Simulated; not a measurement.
# 1T-MnI2 monolayer in a perpendicular field, part 2 of 2

What dipole does a perpendicular field induce in the 1T-MnI2 monolayer, and does the gap follow? A positive field points along +c.

Plane-wave DFT, PBE-D3(BJ), built-in PAW.

So far. Step 2 (Relaxation): The lattice constant a goes from 3.798 to 4.077 Å.

## (3) Atoms held, field 0

A sawtooth potential applies the field, turning back in the middle of the vacuum. With the dipole correction the typed value is the field outside the slab. The induced dipole is small, so the SCF threshold is tight.

The cell differs from the one that the last finished run ended in (c 37.553 → 21.332 Å).

Input file input.yaml:

```yaml
crystal:
  lattice:
    - [4.0773735266, 0.0, 0.0]
    - [-2.0386867633, 3.5311090548, 0.0]
    - [0.0, 0.0, 21.331778963]
  atoms:
    - { symbol: I, position: [0.6666666667, 0.3333333333, 0.4219057405], spin: 0.11 }
    - { symbol: Mn, position: [0.0, 0.0, 0.5], spin: 4.44 }
    - { symbol: I, position: [0.3333333333, 0.6666666667, 0.5780942595], spin: 0.11 }
magnetization:
  spin_polarized: true
kpoints:
  mp_grid: { grid: [12, 12, 1] }
  band_path:
    path: [[0, 0, 0], [0.5, 0, 0], [0.33333333, 0.33333333, 0], [0, 0, 0]]
    npoints: 16
hamiltonian:
  xc: pbe
  dispersion: d3bj
scf:
  occupations: { method: fermi_dirac, width: 0.02585 }
  convergence: { dr2_threshold: 1.0e-10 }
efield:
  axis: 3
  dipole_correction: true
  ramp_position: 0.97
  ramp_width: 0.06
  amplitude: 0
output:
  dos: { projected: true, e_range: [-6, 5] }
  write_potential: true
  write_density: true
  volumetric_format: npy
  elf: true
```

Run with:

```sh
$ dft run input.yaml --threads 2 --pin off --max-ram 3072MiB --backend cpu --events-out ev --progress --plain --runs-dir out
```

Numbers of over 12 decimals in the logs are rounded to 6 here.

The program printed:

```text
[...]
Crystal: 3 atoms, lattice volume = 307.127 Å³
Basis set: ecut = 420 eV, 5975 PW (Γ)
Bands: 33, of which v1, the nominal top of the filled ones, is band 25 counted from 1 (24 counted from 0)
Symmetry: 6 space group operations
k-points: 19 of 144 (time reversal used)
[...]
Starting moments: Σ|m| = 4.66 μB on 3 of 3 sites
[...]
SCF iter   1: F=—  HF=-18926.118882 eV  |F-HF|=—  |Δ(HF+E_count)|=         —  Δρ=1.52e-2 (↑1.52e-2 ↓5.70e-3)  dr2=4.79e-1  dr2_m=2.24e-1  M=5.000 μB ∫|m|=5.000 μB  β_m=1.00  ethr=9.38e-4  p=-0.000 e·Å  D=-1.40e-14 V/Å  ΔV_dip=0.00 eV  dr2_dipole=6.33e-10  V_vac-E_F(+/−)=4.97/4.97 eV  ⟨swp⟩=1.7  Hψ=8940  notcnv=0
[...]
efield: sawtooth ramp at fractional position 0.9700 (set: `efield.ramp_position`, or a place that a band, a saddle search or an elastic batch's reference lends), width 0.0600; the density the first Hamiltonian is built on has a dipole p = -0.000 e·Å; the dipole correction subtracts the counter field D = -1.40e-14 V/Å, which shifts the + side's vacuum level by +0.00 eV against the − side's; the planar-averaged density in the ramp window peaks in size at 9.1e-6 e/Å³
[...]
SCF iter   2: F=—  HF=-18926.375043 eV  |F-HF|=—  |Δ(HF+E_count)|=   2.56e-1  Δρ=4.13e-3 (↑2.75e-3 ↓4.13e-3)  dr2=9.93e-2  dr2_m=2.84e-3  M=5.000 μB ∫|m|=5.001 μB  β_m=0.33  ethr=9.38e-4  p=-0.000 e·Å  D=-4.02e-6 V/Å  ΔV_dip=0.00 eV  dr2_dipole=3.38e-11  V_vac-E_F(+/−)=4.71/4.71 eV  ⟨swp⟩=3.9  Hψ=2216  notcnv=0
density mixer auto → msr1: gapped (density of states about μ 0.23 of a free-electron gas's, 54 screened modes)
SCF iter   3: F=—  HF=-18926.576953 eV  |F-HF|=—  |Δ(HF+E_count)|=   2.02e-1  Δρ=3.46e-3 (↑2.12e-3 ↓3.46e-3)  dr2=3.85e-2  dr2_m=1.13e-2  M=5.000 μB ∫|m|=5.001 μB  β_m=0.66  ethr=2.03e-4  p=-0.000 e·Å  D=-2.70e-6 V/Å  ΔV_dip=0.00 eV  dr2_dipole=6.78e-12  V_vac-E_F(+/−)=4.72/4.72 eV  ⟨swp⟩=3.0  Hψ=1879  notcnv=0  defer=38
[...]
SCF iter  11: F=-18926.735537 eV  HF=-18926.735537 eV  |F-HF|=6.55e-11  |Δ(HF+E_count)|=  1.16e-10  Δρ=7.99e-8 (↑6.72e-8 ↓7.99e-8)  dr2=9.64e-11  dr2_m=4.02e-12  M=5.000 μB ∫|m|=5.001 μB  ethr=1.00e-12  p=0.000 e·Å  D=7.94e-7 V/Å  ΔV_dip=-0.00 eV  dr2_dipole=2.23e-11  V_vac-E_F(+/−)=4.81/4.81 eV  ⟨swp⟩=12.1  Hψ=5660  notcnv=0
SCF 1 converged in 11 iterations: F = -18926.735537 eV  dr2 = 9.64e-11
[...]
the search or the solves at the SCF's close seem to have found levels that the self-consistency loop had missed (the run counts 1). By its estimate they hold under 1e-12 electrons; where the run keeps them, the occupations were computed again with them
[...]
NSCF: frozen V_eff on 49 k-points
efield: sawtooth ramp at fractional position 0.9700 (kept from the solve that this one continues, or follows in the run), width 0.0600; the density the first Hamiltonian is built on has a dipole p = 0.000 e·Å; the dipole correction subtracts the counter field D = 7.94e-7 V/Å, which shifts the + side's vacuum level by -0.00 eV against the − side's; the planar-averaged density in the ramp window peaks in size at 9.2e-6 e/Å³
SCF converged after 11 iterations
Magnetization: 5.0000 μB (27.0000 up, 22.0000 down)
Absolute magnetization: 5.0008 μB (∫|ρ↑−ρ↓|, with the PAW one-centre terms)
[...]
Per-site moments (μB) at R_I (Å): [(0.107806, 1.189606), (4.435069, 1.189606), (0.107806, 1.189606)]
Free energy (F): -18926.735537 eV
[...]
Internal energy: -18926.735537 eV  (E = F + TS)
E sigma→0 (E₀):  -18926.735537 eV
Fermi energy:    -0.830611 eV
Dipole field:    D = -0.000004 V/Å  (p = -0.000007 e·Å, saw-weighted, corrected)
Work function:   Φ+ = 4.8082 eV   Φ− = 4.8081 eV
Levels:          The Fermi level and band energies are counted from a zero that moves with the ramp; work functions are not
[...]
--- Band table (eV; the first three rows and the last of 38) ---
  k-point 0 ↑: bands = [... 21 lower, -3.6717, -3.1708, -2.3311, -2.3311, -1.3300, -1.3300, 1.8443, 2.7169, ... 4 higher]
  k-point 1 ↑: bands = [... 21 lower, -3.7286, -3.1006, -2.5589, -2.3840, -1.5850, -1.3678, 2.0965, 3.0570, ... 4 higher]
  k-point 2 ↑: bands = [... 21 lower, -3.8385, -3.0081, -2.9488, -2.5458, -2.0444, -1.4446, 2.5290, 3.2667, ... 4 higher]
  k-point 18 ↓: bands = [... 21 lower, -3.4719, 0.2318, 0.4051, 0.4051, 0.8789, 0.8789, 3.1904, 4.7067, ... 4 higher]
```

It took 32 s on 2 threads of Intel Xeon Platinum 8488C (Sapphire Rapids), shared host; peak memory 0.85 GiB.

Reading the cycles: dr2 is the Hartree energy of the density residual (eV), the measure of convergence; HF is the Harris–Foulkes estimate of the energy, which meets the free energy F at convergence.

Numbers from this step:

- gap on the k-mesh: 1.013 eV
- dipole along the normal: -7.36e-6 e·Å
- gap along the path: 1.013 eV
- ionisation energy, upper face: 5.308 eV
- electron affinity, upper face: 4.294 eV
- gap, the smaller of path and mesh: 1.013 eV

Running mean over a fixed 2.5 Å (it still follows the layers) of the planar mean; the ramp of the sawtooth is left out. Table of electron's electrostatic potential energy less the Fermi level by z:

```csv
z (Å),electron's electrostatic potential energy less the Fermi level (eV)
3.0,4.81
3.5,4.81
4.0,4.81
4.5,4.81
5.0,4.81
5.5,4.80
6.0,4.76
6.5,4.62
7.0,3.99
7.5,2.72
8.0,1.40
8.5,-0.125
9.0,-1.65
9.5,-3.19
10.0,-3.90
10.5,-4.16
11.0,-4.09
11.5,-3.75
12.0,-2.74
12.5,-1.11
13.0,0.391
13.5,1.85
14.0,3.16
14.5,4.30
15.0,4.69
15.5,4.78
16.0,4.80
16.5,4.81
17.0,4.81
17.5,4.81
18.0,4.81
```

The density of states has structure finer than the step of the table below, so its rows give means over 0.25 eV, whole bins alone (the curve runs from -6 to 2.49 eV). Peaks (eV: height): total -4.540: 17.8, -3.960: 13.2, -3.850: 9.82, -2.940: 9.38, -2.550: 9.46, 1.220: 14.8, 1.310: 13.5; up -4.540: 16.4, -3.960: 12.5, -3.850: 9.10, -3.020: 5.99, -2.940: 6.86, -1.180: 5.42, -0.930: 5.81; down -4.320: 5.53, -2.750: 4.91, -2.550: 6.00, 0.840: 4.37, 1.220: 14.8, 1.310: 13.5, 1.580: 6.84.

The density of states by energy, zero at the Fermi level of the run, which the smearing sets inside the gap; means over each step; values in states/eV a cell:

```csv
energy (eV),total,up,down
-5.75,0,0,0
-5.50,0.357,0.357,0
-5.25,1.04,1.04,0
-5.00,1.88,1.51,0.368
-4.75,2.22,1.09,1.13
-4.50,5.38,3.75,1.63
-4.25,3.38,1.05,2.34
-4.00,6.69,5.58,1.11
-3.75,3.68,3.00,0.680
-3.50,2.23,1.53,0.706
-3.25,5.31,3.31,2.01
-3.00,6.89,4.87,2.02
-2.75,5.58,2.63,2.95
-2.50,7.13,2.81,4.32
-2.25,4.59,2.31,2.28
-2.00,2.35,0.980,1.37
-1.75,1.08,0.569,0.514
-1.50,0.500,0.174,0.326
-1.25,2.68,2.67,0.00502
-1.00,3.00,3.00,0
-0.75,2.05,2.05,0
-0.50,0.281,0.281,0
-0.25,0,0,0
0.00,0,0,0
0.25,0,0,0
0.50,0.504,0,0.504
0.75,2.37,0,2.37
1.00,2.21,0,2.21
1.25,6.81,0,6.81
1.50,1.39,0,1.39
1.75,4.85,0,4.85
2.00,1.63,0,1.63
2.25,0.250,0.250,0
```

Projected DOS per atom over height of the atomic layer and energy from the Fermi level. Layers: I Mn I from below.

Values in states/eV, 22 rows by 3 columns, each cell a mean:
```
0.05 0.21 0.05
0.23 1.91 0.23
0.23 2.17 0.23
0.08 4.76 0.08
0.03 2.23 0.03
0.00 0.22 0.00
0.00 0.00 0.00
0.03 0.02 0.03
0.78 0.65 0.78
0.89 0.98 0.89
0.30 0.05 0.30
0.83 0.21 0.83
2.07 1.10 2.07
2.11 2.25 2.11
1.49 3.37 1.49
0.72 1.24 0.72
1.36 2.89 1.36
1.30 0.81 1.30
1.38 0.79 1.38
0.63 0.52 0.63
0.19 0.19 0.19
0.00 0.00 0.00
```
Columns: height of the atomic layer (Å) from 9 to 12.3; rows upwards: energy from the Fermi level (eV) from -5.96 to 2.5.

Projected DOS per atom, spin up over height of the atomic layer and energy from the Fermi level. Layers: I Mn I from below.

Ten even steps from '0' (0.00 states/eV) to '9' (3.22 states/eV), each cell a mean:
```
000
000
000
000
000
000
000
000
222
232
000
101
222
151
191
131
383
010
212
111
000
000
```
Columns: height of the atomic layer (Å) from 9 to 12.3; rows upwards: energy from the Fermi level (eV) from -5.96 to 2.5.

Projected DOS per atom, spin down over height of the atomic layer and energy from the Fermi level. Layers: I Mn I from below.

Ten even steps from '0' (0.00 states/eV) to '9' (4.76 states/eV), each cell a mean:
```
000
040
040
090
040
000
000
000
000
000
000
101
202
303
202
000
000
202
101
000
000
000
```
Columns: height of the atomic layer (Å) from 9 to 12.3; rows upwards: energy from the Fermi level (eV) from -5.96 to 2.5.

Deep bands are left out, so band numbers here count from the lowest band kept and differ from the log's. Electronic bands along the path, in eV, zero at the Fermi level of the run, which the smearing sets inside the gap; # counts the bands kept:

```csv
point,up #8,up #9,up #10,up #11,down #5,down #7,down #8,down #9
Γ,-1.50,-1.50,-0.50,-0.50,-1.36,0.83,0.83,0.95
halfway,-2.30,-1.97,-1.32,-0.68,-2.11,0.69,1.17,1.27
M,-2.82,-2.72,-0.93,-0.74,-2.53,0.51,1.23,1.29
halfway,-2.75,-2.59,-1.15,-0.98,-2.72,0.84,1.23,1.26
K,-2.64,-2.64,-1.19,-1.19,-2.64,1.06,1.24,1.24
halfway,-2.44,-2.07,-1.15,-1.02,-2.26,0.92,1.03,1.31
Γ,-1.50,-1.50,-0.50,-0.50,-1.36,0.83,0.83,0.95
```

Spin density in the ca plane at fractional y = 0.000, with atoms of Mn within 0.2 Å of it.

Ten even steps from '0' (0.0 e/Å³) to '9' (7.1 e/Å³), each cell a mean:
```
00000000000000000000000264100000000000000000
00000000000000000000000011000000000000000000
00000000000000000000000000000000000000000000
00000000000000000000000000000000000000000000
00000000000000000000000000000000000000000000
00000000000000000000000000000000000000000000
00000000000000000000000000000000000000000000
00000000000000000000000000000000000000000000
00000000000000000000000000000000000000000000
00000000000000000000000132000000000000000000
00000000000000000000000397100000000000000000
```
Columns run along c (16.0 Å, from fractional 0.09 to 0.84 of the cell), rows up along a (4.1 Å). Atoms in or near the plane, at fractional coordinates: Mn at (0.50, 0.00).

ELF in the ca plane at fractional y = 0.000, with atoms of Mn within 0.2 Å of it. It is the smooth field of the valence electrons, not physical close to the nuclei.

Ten even steps from '0' (0.00) to '9' (0.87), each cell a mean:
```
00000000000000000000112698411100000000000000
00000000000000000112221354212221000000000000
00000000000000012355542111135554310000000000
00000000000000124678875211367877531000000000
00000000000000246888886312578888752100000000
00000000000000246888886312578888753100000000
00000000000000135788876312478888642100000000
00000000000000013567763111256776421000000000
00000000000000001233431232123432100000000000
00000000000000000001112576311110000000000000
00000000000000000000113799511000000000000000
```
Columns run along c (16.0 Å, from fractional 0.09 to 0.84 of the cell), rows up along a (4.1 Å). Atoms in or near the plane, at fractional coordinates: Mn at (0.50, 0.00).

Electrostatic potential energy in the ca plane at fractional y = 0.000, with atoms of Mn within 0.2 Å of it. With pseudopotentials it is smooth inside the atoms' cores, unlike the true potential.

Ten even steps from '0' (-26 eV) to '9' (4 eV), each cell a mean:
```
99999999999999999999872000058999999999999999
99999999999999999999985100378999999999999999
99999999999999999999887656788899999999999999
99999999999999999988888888888889999999999999
99999999999999999987778999887778999999999999
99999999999999999987678999887678999999999999
99999999999999999987788888887788999999999999
99999999999999999998888777888889999999999999
99999999999999999999987423578999999999999999
99999999999999999999974000168999999999999999
99999999999999999999872000058999999999999999
```
Columns run along c (16.0 Å, from fractional 0.09 to 0.84 of the cell; values clipped at the 3rd and 97th percentile), rows up along a (4.1 Å). Atoms in or near the plane, at fractional coordinates: Mn at (0.50, 0.00).

The gap is 1.01 eV, with the valence edge 5.31 eV and the conduction edge 4.29 eV under the upper vacuum level. Spin-orbit coupling, left out in this run, matters for the bands of elements this heavy.

## (4) Atoms held, field 0.1 V/Å

Changes to input.yaml since step 3:

```diff
@@ -27,5 +27,4 @@
   ramp_width: 0.06
-  amplitude: 0
+  amplitude: 0.1
 output:
-  dos: { projected: true, e_range: [-6, 5] }
   write_potential: true
@@ -33,2 +32 @@
   volumetric_format: npy
-  elf: true
```

The program printed:

```text
[...]
Crystal: 3 atoms, lattice volume = 307.127 Å³
Basis set: ecut = 420 eV, 5975 PW (Γ)
Bands: 33, of which v1, the nominal top of the filled ones, is band 25 counted from 1 (24 counted from 0)
Symmetry: 6 space group operations
k-points: 19 of 144 (time reversal used)
[...]
Starting moments: Σ|m| = 4.66 μB on 3 of 3 sites
[...]
k-point 1 ↑: bands = [... 21 lower, -3.7292, -3.1009, -2.5595, -2.3847, -1.5852, -1.3680, 2.0905, 3.0558, ... 4 higher]
  k-point 2 ↑: bands = [... 21 lower, -3.8391, -3.0088, -2.9491, -2.5465, -2.0446, -1.4449, 2.5235, 3.2413, ... 4 higher]
  k-point 18 ↓: bands = [... 21 lower, -3.4567, 0.2313, 0.4039, 0.4054, 0.8760, 0.8809, 3.1894, 4.6925, ... 4 higher]
[key lines of the parts left out:]
SCF converged after 15 iterations
Magnetization: 5.0000 μB (27.0000 up, 22.0000 down)
Free energy (F): -18926.737689 eV
Fermi energy:    -0.830966 eV
Dipole field:    D = 0.025364 V/Å  (p = 0.043050 e·Å, saw-weighted, corrected)
```

The job ended after 34 s (2 threads; peak memory 0.85 GiB; 67 s of CPU time).

The dipole is 0.0430 e·Å, and the gap 1.013 eV.

## (5) Single point, field -0.1 V/Å

Changes to input.yaml since step 4:

```diff
@@ -27,3 +27,3 @@
   ramp_width: 0.06
-  amplitude: 0.1
+  amplitude: -0.1
 output:
```

The program printed:

```text
[...]
Crystal: 3 atoms, lattice volume = 307.127 Å³
Basis set: ecut = 420 eV, 5975 PW (Γ)
Bands: 33, of which v1, the nominal top of the filled ones, is band 25 counted from 1 (24 counted from 0)
Symmetry: 6 space group operations
k-points: 19 of 144 (time reversal used)
[...]
Starting moments: Σ|m| = 4.66 μB on 3 of 3 sites
[...]
k-point 1 ↑: bands = [... 21 lower, -3.7292, -3.1009, -2.5595, -2.3847, -1.5852, -1.3680, 2.0905, 3.0558, ... 4 higher]
  k-point 2 ↑: bands = [... 21 lower, -3.8391, -3.0088, -2.9491, -2.5465, -2.0446, -1.4449, 2.5235, 3.2413, ... 4 higher]
  k-point 18 ↓: bands = [... 21 lower, -3.4567, 0.2313, 0.4039, 0.4054, 0.8760, 0.8809, 3.1894, 4.6925, ... 4 higher]
[key lines of the parts left out:]
SCF converged after 15 iterations
Magnetization: 5.0000 μB (27.0000 up, 22.0000 down)
Free energy (F): -18926.737689 eV
Fermi energy:    -0.830966 eV
Dipole field:    D = -0.025364 V/Å  (p = -0.043050 e·Å, saw-weighted, corrected)
```

The job ended after 35 s (2 threads; peak memory 0.84 GiB).

The dipole is -0.0430 e·Å, and the gap 1.013 eV.

## (6) Response, atoms held

This step: plane-wave DFT, PBE-D3(BJ), built-in PAW; response to a field along the normal, atoms held.

The dipoles give the slope, and the difference of two potentials shows where the field is screened.

This step gave:

```yaml
equivalent_conductor_thickness_p_eps_0ae: 5.411 Å
distance_between_the_outer_atoms: 3.332 Å
```

Dipole of the cell against applied field:

```csv
applied field (V/Å),dipole of the cell (e·Å)
-0.1000,-0.0430
0.0000,-7.4e-6
0.1000,0.0430
```

The total moment stays at 5 μB for applied field from -0.1 to 0.1 V/Å.

Local field over the applied field, running mean. From the potentials at -0.1 and 0.1 V/Å; running mean over 2.5 Å. The local field over applied field by z:

z (Å), local field over applied field and a bar from the least value:
```
     4.15      0.999 ##############################
     4.59      0.998 ##############################
     5.04      0.994 ##############################
     5.48      0.985 ##############################
     5.93      0.963 #############################
     6.37      0.914 ###########################
     6.81      0.823 ########################
     7.26      0.692 ####################
     7.70      0.540 ##############
     8.15      0.385 #########
     8.59      0.247 ####
     9.04      0.155 #
     9.48      0.121 
     9.93      0.120 
    10.37      0.122 
    10.96      0.122 
    11.41      0.120 
    11.85      0.121 
    12.30      0.155 #
    12.74      0.247 ####
    13.18      0.385 #########
    13.63      0.540 ##############
    14.07      0.692 ####################
    14.52      0.823 ########################
    14.96      0.914 ###########################
    15.41      0.963 #############################
    15.85      0.985 ##############################
    16.30      0.994 ##############################
    16.74      0.998 ##############################
    17.18      0.999 ##############################
```

Electrons, planar mean, per unit field. Induced electron density against z:

z (Å), induced electron density (e/Å³ per V/Å) and a bar from the least value:
```
      4.5    0.00001 ###############
      5.0    0.00002 ###############
      5.5    0.00007 ################
      6.0    0.00020 ################
      6.5    0.00056 ##################
      7.0    0.00139 #####################
      7.5    0.00280 ############################
      8.0    0.00331 ##############################
      8.5    0.00145 ######################
      9.0    0.00078 ###################
      9.5   -0.00013 ###############
     10.0   -0.00121 ##########
     10.5   -0.00044 #############
     11.0    0.00092 ###################
     11.5    0.00089 ###################
     12.0    0.00005 ################
     12.5   -0.00120 ##########
     13.0   -0.00199 ######
     13.5   -0.00343 
     14.0   -0.00230 #####
     14.5   -0.00104 ###########
     15.0   -0.00040 #############
     15.5   -0.00014 ###############
     16.0   -0.00005 ###############
     16.5   -0.00001 ###############
     17.0    0.00000 ###############
```

By hand: between -0.1 and 0.1 V/Å the dipole changes by 0.08610 e·Å, a slope of 0.4305 e·Å²/V. A perfect conductor of thickness t has p = ε₀AEt, so t = 180.95 × 0.4305 / 14.398 = 5.41 Å (e/ε₀ = 180.95 V·Å, A in Å²).

The induced dipole is that of a conductor 5.41 Å thick.

## (7) Results

```
gap without field                          : 1.01 eV
ionisation energy, upper face              : 5.31 eV
electron affinity, upper face              : 4.29 eV
equivalent conductor thickness, atoms held : 5.41 Å
```

The induced dipole equals that of a perfect conductor 5.41 Å thick, while the outer atoms lie 3.33 Å apart; an out-of-plane ε follows only once a thickness t is chosen, by 1 − 1/ε = 5.41 Å / t. The gap stays within 0.01 eV of 1.01 eV over the fields run, up to 0.1 V/Å in size. Semilocal functionals give gaps that are too small, and excitons are not included. The magnetic order is the one reached from the typed start; other orders were not compared. Spin-orbit coupling is left out, which matters for the bands of elements this heavy.

[Logs are printed without paths, hosts, clocks, repeated set-up lines and the standing remarks that a program may print on its own settings, such as how far it seeks lower states.]

[Hosts, paths, dates, database ids (printed as entryN), source tags and the programs' standing remarks are cut or masked in the printed files.]

[Maps of the electrostatic potential energy from the program leave out the sawtooth potential of an applied field or a dipole correction, so their vacuum need not be flat; planar profiles and work functions include it.]

[The density of states shown here was stored with 400 of the rows of the run's finer table, so its peaks can read low, often by over a quarter, or be missed, and its means over a window can be off by a tenth or more.]
